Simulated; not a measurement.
Two G0W0 runs on SnS (rocksalt (001) film, 2 layers).

The cell holds 4 atoms: 2 Sn and 2 S. Cell: a = 4.101 Å, b = 4.101 Å, c = 28.700 Å, α = 90.0°, β = 90.0°, γ = 90.0°. It derives from SnS. Vacuum lies along c.

```xyz
4
Lattice="4.1012 0.0000 0.0000 0.0000 4.1012 0.0000 0.0000 0.0000 28.7000" Properties=species:S:1:pos:R:3
Sn    0.0000    0.0000   12.9772
S     2.0506    2.0506   13.1704
Sn    2.0506    2.0506   15.7228
S     0.0000    0.0000   15.5296
```

The structure was relaxed with PBEsol (ions only). The runs that relaxed it are not among those shown.

The first (start PBEsol, 4×4×1 mesh, 387 empty bands, screening to 50 eV, PAW set soft_1 files; 8 threads of Arm Neoverse V1, shared host) gave, on its mesh: starting gap 1.87 eV, G0W0 gap 2.43 eV, mean of 1 + 4πα/V (set by the cell height) 2.92, 45 s.

Question: The second changes empty bands from 387 to 162 and screening cutoff (eV) from 50.0 to 28. What does it give?

It gave: starting gap 1.87 eV, G0W0 gap 2.29 eV, mean of 1 + 4πα/V (set by the cell height) 2.95, 13 s. The G0W0 gap moves by −0.14 eV, +0.00 eV from the start and −0.14 eV from the correction. Σc changes by +0.30 eV at the valence top and +0.15 eV at the conduction bottom, and Σx − Vxc between them by +0.0001 eV.

Limits: not at the basis limit; coarse mesh for a sheet; no spin-orbit coupling.

[Paths, hosts, dates, memory and timing lines, banners, echoed tables and standing remarks are left out of the program output.]

[Logs are printed without paths, hosts, clocks, repeated set-up lines and the standing remarks that a program may print on its own settings, such as how far it seeks lower states.]

[Runs of the session that timed out or met a known fault of the program may be left out.]

[Cells called generated may have been cut or substituted from an entry of the Crystallography Open Database or the Materials Project.]

[Hosts, paths, dates, database ids (printed as entryN), source tags and the programs' standing remarks are cut or masked in the printed files.]
